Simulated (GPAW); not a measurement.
## Mn chain with one P atom in line: current against bias, fitted and tested on a withheld row

System: Mn chain with one P atom in line, 12 Mn and 1 P in the cell. Cell as run: a = 9.000, b = 9.000, c = 31.925 Å, angles 90.0, 90.0, 90.0°, 13 atoms. From the study “A Mn chain with one P atom in line: transmission at several levels”.

Method: GPAW LCAO, PAW setups; Landauer transmission from Green's functions with principal layers (ASE), zero bias; GPAW LCAO, PAW setups; Landauer transmission from Green's functions with principal layers (ASE), zero bias (GPAW 26.7.0). Settings shared by all rows: DZP basis, PBE, grid spacing 0.18 Å, smearing width 0.1 eV, energies (-2, 2, 0.05) eV, broadening 0.0001 eV, 1×1×3 SCF mesh, 11 k-points along the leads, period 10 Å, temperature 500 K, collinear spin, starting moments on Mn, summing to 48 μB. The geometry was built from estimated bond lengths and not relaxed, so the numbers describe this model structure. The currents use the zero-bias T(E) throughout, which holds only while the bias is small against the distance to the nearest feature. One magnetic start was tried; another order may lie lower. Within about eight thermal energies of the Fermi level ln T(E) bends sharply from one computed energy to the next, or the lead's channel count changes, so the thermal averages, above all the thermopower, rest on an interpolation that may be rough.

Current through one cell, from the zero-bias transmission. not self-consistent under bias; the bias window is split evenly.

Computed values, one withheld:

```
bias (V)  current (μA)
     0.1           5.3
     0.2          10.6
     0.5          27.1
       1          57.7
     1.5             ?
       2         136.8
```

Q: Choose a law, fit it, and give the withheld current (bias = 1.5 V).

**Law.** With a transmission fixed at zero bias and a window split evenly, the current is odd in the bias: the first term is the conductance and the next ones follow the change of the transmission across the window. In symbols, I = c1 V + c3 V³ + c5 V⁵, with current in μA.

**Fit.** Least squares on 5 rows gives c1 = 52.923, c3 = 5.0822 and c5 = -0.30323.

```
bias (V)  computed     fit  computed − fit
     0.1       5.3    5.30            0.00
     0.2      10.6   10.63           -0.03
     0.5      27.1   27.09            0.01
       1      57.7   57.70            0.00
       2     136.8  136.80            0.00
```

In this fit the linear term is a conductance of 0.683 G₀ (G₀ = 77.48 μS).

**Prediction.** At bias = 1.5 V the law predicts 94.23 μA. The computed value is 93.9 μA, 0.33 below the prediction (0.4 % of it). The row lies between fitted rows, so this is an interpolation. The miss is 26 times the rms residual of the fit, 0.01.

Measured cost: 5.2 min on 1 thread of Arm Neoverse V2, shared host (GPAW, transmission, PBE, LCAO, spin-polarised, Mn12P, 13 atoms, k-mesh 1×1×3, basis dzp, transverse mesh 1×1).

[Logs are printed without paths, hosts, clocks, repeated set-up lines and the standing remarks that a program may print on its own settings, such as how far it seeks lower states.]

[Hosts, paths, dates, database ids (printed as entryN), source tags and the programs' standing remarks are cut or masked in the printed files.]
